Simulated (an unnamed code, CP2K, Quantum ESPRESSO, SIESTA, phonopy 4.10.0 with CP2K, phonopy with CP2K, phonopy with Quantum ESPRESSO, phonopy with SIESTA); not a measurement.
# Zr2NF2 (P-3m1): zone-centre modes from displaced atoms, part 3 of 3

Aim: the zone-centre modes of Zr2NF2 (P-3m1) from the forces on displaced atoms, in more than one program.

Quantum ESPRESSO 7.5; DFT LDA, plane waves, GBRV ultrasoft pseudopotentials (first level; the others are named where they enter).

So far, highest optical zone-centre mode (no LO-TO term) (cm⁻¹): step 5 (force constants by phonopy, Quantum ESPRESSO LDA (own cell)) 648; step 8 (from forces to phonons, SIESTA LDA DZP (own cell)) 646.

## Step 12: From forces to phonons, CP2K LDA DZVP-MOLOPT-SR-GTH

Level of this step: DFT LDA, Gaussian and plane waves, DZVP-MOLOPT-SR-GTH basis, GTH pseudopotentials (phonopy 4.10.0 with CP2K).

phonons.py

```python
import numpy as np
import phonopy

ph = phonopy.load('phonopy_disp.yaml', produce_fc=False, is_nac=False)
f = np.load('forces.npy')
ph.forces = f - f.mean(axis=1, keepdims=True)
ph.produce_force_constants()
ph.symmetrize_force_constants()
ph.run_qpoints([[0, 0, 0]])
print('THz', np.round(ph.qpoints.frequencies[0], 3))
ph.set_irreps([0, 0, 0], degeneracy_tolerance=0.05)
ph.show_irreps()
```

Run with:

```
$ python phonons.py
```

Log:

```text
THz [-0.    -0.     0.     5.141  5.141  6.374  8.352  8.352  8.517  8.517
 12.167 13.393 15.532 19.562 19.562]

-------------------------------
  Irreducible representations
-------------------------------
q-point: [0. 0. 0.]
Point group: -3m
Point group at q-point: -3m

Original rotation matrices:

     1         2         3         4         5         6
 --------  --------  --------  --------  --------  --------
  1  0  0  -1  0  0   0 -1  0   0  1  0  -1  1  0   1 -1  0
  0  1  0   0 -1  0   1 -1  0  -1  1  0  -1  0  0   1  0  0
  0  0  1   0  0 -1   0  0  1   0  0 -1   0  0  1   0  0 -1

     7         8         9        10        11        12
 --------  --------  --------  --------  --------  --------
[...]
Transformation matrix:

 1.000 -0.000  0.000
 0.000  1.000  0.000
 0.000  0.000  1.000

Rotation matrices after transformation matrix:

     E         i        C3        S6        C3        S6
 --------  --------  --------  --------  --------  --------
[...]
C2'       sgd       C2'       sgd       C2'       sgd
 --------  --------  --------  --------  --------  --------
[...]
1  0  0  -1  0  0   0 -1  0   0  1  0  -1  1  0   1 -1  0
  0  0 -1   0  0  1   0  0 -1   0  0  1   0  0 -1   0  0  1

Character table:

  1 (  -0.000): Not found. Try adjusting tolerance value in IRREPS.
    ( 3,   0.0) ( 3, 180.0) ( 0,   0.0) ( 0,   0.0) ( 0,   0.0) ( 0,   0.0)
    ( 1, 180.0) ( 1,   0.0) ( 1, 180.0) ( 1,   0.0) ( 1, 180.0) ( 1,   0.0)

  4 (   5.141): Eg
    ( 2,   0.0) ( 2,   0.0) ( 1, 180.0) ( 1, 180.0) ( 1, 180.0) ( 1, 180.0)
[...]
6 (   6.374): A1g
[...]
7 (   8.352): Eu
[...]
9 (   8.517): Eg
[...]
11 (  12.167): A2u
[...]
12 (  13.393): A1g
[...]
13 (  15.532): A2u
[...]
14 (  19.562): Eu
    ( 2,   0.0) ( 2, 180.0) ( 1, 180.0) ( 1,   0.0) ( 1, 180.0) ( 1,   0.0)
    ( 0,   0.0) ( 0,   0.0) ( 0,   0.0) ( 0,   0.0) ( 0,   0.0) ( 0,   0.0)
```

Numbers from this step:

```
highest optical zone-centre mode (no LO-TO term) : 652.5 cm⁻¹
lowest optical zone-centre mode                  : 171.5 cm⁻¹
```

No LO-TO term; unit eigenvectors of the mass-weighted matrix. Modes at Γ, with each element's share of the kinetic energy:

```csv
mode,frequency (cm⁻¹),N %,Zr %,F %
1,0.0,6,78,16
2,0.0,6,78,16
3,0.0,6,78,16
4,171.5,0,82,18
5,171.5,0,82,18
6,212.6,0,69,31
7,278.6,1,15,84
8,278.6,1,15,84
9,284.1,0,18,82
10,284.1,0,18,82
11,405.9,8,11,81
12,446.7,0,31,69
13,518.1,86,11,3
14,652.5,93,7,0
15,652.5,93,7,0
```

The highest optical mode goes from 648 cm⁻¹ in the first level to 653 cm⁻¹ in the same cell.

## Step 13: The two compared: Quantum ESPRESSO LDA GBRV ultrasoft 45 (own cell) and CP2K LDA DZVP-MOLOPT-SR-GTH 1200

Modes are paired by rank here, not by symmetry.

Numbers from this step:

```
root-mean-square difference : 5.71 cm⁻¹
largest difference          : 9.97 cm⁻¹
```

Mode numbers are those of the first run; the acoustic modes at Γ are left out. Frequencies side by side, by row:

| q (reciprocal lattice) | mode | Quantum ESPRESSO LDA GBRV ultrasoft 45 (own cell) (cm⁻¹) | CP2K LDA DZVP-MOLOPT-SR-GTH 1200 (cm⁻¹) |
| --- | --- | --- | --- |
| 0 0 0 | 4 | 166.8 | 171.5 |
| 0 0 0 | 5 | 166.8 | 171.5 |
| 0 0 0 | 6 | 208.9 | 212.6 |
| 0 0 0 | 7 | 273 | 278.6 |
| 0 0 0 | 8 | 273 | 278.6 |
| 0 0 0 | 9 | 274.1 | 284.1 |
| 0 0 0 | 10 | 274.1 | 284.1 |
| 0 0 0 | 11 | 404.1 | 405.9 |
| 0 0 0 | 12 | 444.5 | 446.7 |
| 0 0 0 | 13 | 513.2 | 518.1 |
| 0 0 0 | 14 | 648 | 652.5 |
| 0 0 0 | 15 | 648 | 652.5 |

The largest difference on the solved modes is 10.0 cm⁻¹, 1.5 % of the first level's highest frequency, between 274 and 284 cm⁻¹ as paired by rank.

## Step 14: All levels side by side

Results are set side by side.

Optical modes at the zone centre, no LO-TO term. Levels:

```csv
level,volume (Å³/atom),highest (cm⁻¹),median (cm⁻¹),lowest optical (cm⁻¹),imaginary modes
Quantum ESPRESSO LDA GBRV ultrasoft 45 (own cell),36,648,274.1,166.8,0
SIESTA LDA DZP (own cell),36.45,646.4,276.8,163,0
CP2K LDA DZVP-MOLOPT-SR-GTH 1200,36,652.5,284.1,171.5,0
```

The highest mode spans 646.4 to 652.5 cm⁻¹ over the rows.

## Step 15: Summary of results

```yaml
space_group_after_relaxation: P-3m1
highest_and_lowest_optical_mode_quantum_espresso_lda_gbrv_ultrasoft_45_own_cell: 648 and 167 cm⁻¹
highest_and_lowest_optical_mode_siesta_lda_dzp_own_cell: 646 and 163 cm⁻¹
highest_and_lowest_optical_mode_cp2k_lda_dzvp_molopt_sr_gth_1200: 652 and 172 cm⁻¹
highest_optical_zone_centre_mode_no_lo_to_term_first_level: 648.0 cm⁻¹
```

In words: With Quantum ESPRESSO LDA the optical modes of Zr2NF2 at the zone centre run from 167 to 648 cm⁻¹, so it is stable at Γ. In the first level's cell, CP2K LDA DZVP-MOLOPT-SR-GTH 1200 misses Quantum ESPRESSO LDA GBRV ultrasoft 45 by 0.88 % of its highest frequency (root mean square). Each in its own relaxed cell, SIESTA LDA DZP misses Quantum ESPRESSO LDA GBRV ultrasoft 45 by 0.60 % of its highest frequency (root mean square). SIESTA LDA DZP (own cell) and CP2K LDA DZVP-MOLOPT-SR-GTH 1200 stand 0.99 % apart by the same measure. Where modes are paired by rank, a crossing of modes can hide larger changes than these shares show. No row of the table has an imaginary mode at the zone centre; other wavevectors were not solved. These are harmonic frequencies at zero temperature: anharmonic shifts and linewidths and thermal expansion are left out. The sheet is repeated along c with vacuum between and no cut of the Coulomb interaction. In a metal the frequencies hang on the k mesh and the smearing, most of all near Kohn anomalies. The runs are without spin polarisation, although the cell has an odd electron count or an open d or f shell, so a magnetic state was not tested. The unnamed code's run uses PAW files made for PBE under another functional. The sheet was typed on a prototype. The electrons are smeared by 0.0999611 and 0.1 eV in the forces, which acts like an electron temperature; in a metal or semimetal, modes can move by several per cent with it and with the k mesh.

Measured cost of this study's runs, whether or not they are used above (LDA, Zr2NF2, 5 atoms), all on 4 threads of Arm Neoverse V1, shared host:

| program | run | k-mesh | cutoff | basis | supercell | wall time |
| --- | --- | --- | --- | --- | --- | --- |
| unnamed code | SCF | 6×6×1 | 420 eV | – | – | 0.87 s |

[Host names and launcher messages were left out of these logs when they were recorded.]

[Logs are printed without paths, hosts, clocks, repeated set-up lines and the standing remarks that a program may print on its own settings, such as how far it seeks lower states.]

[Hosts, paths, dates, database ids (printed as entryN), source tags and the programs' standing remarks are cut or masked in the printed files.]
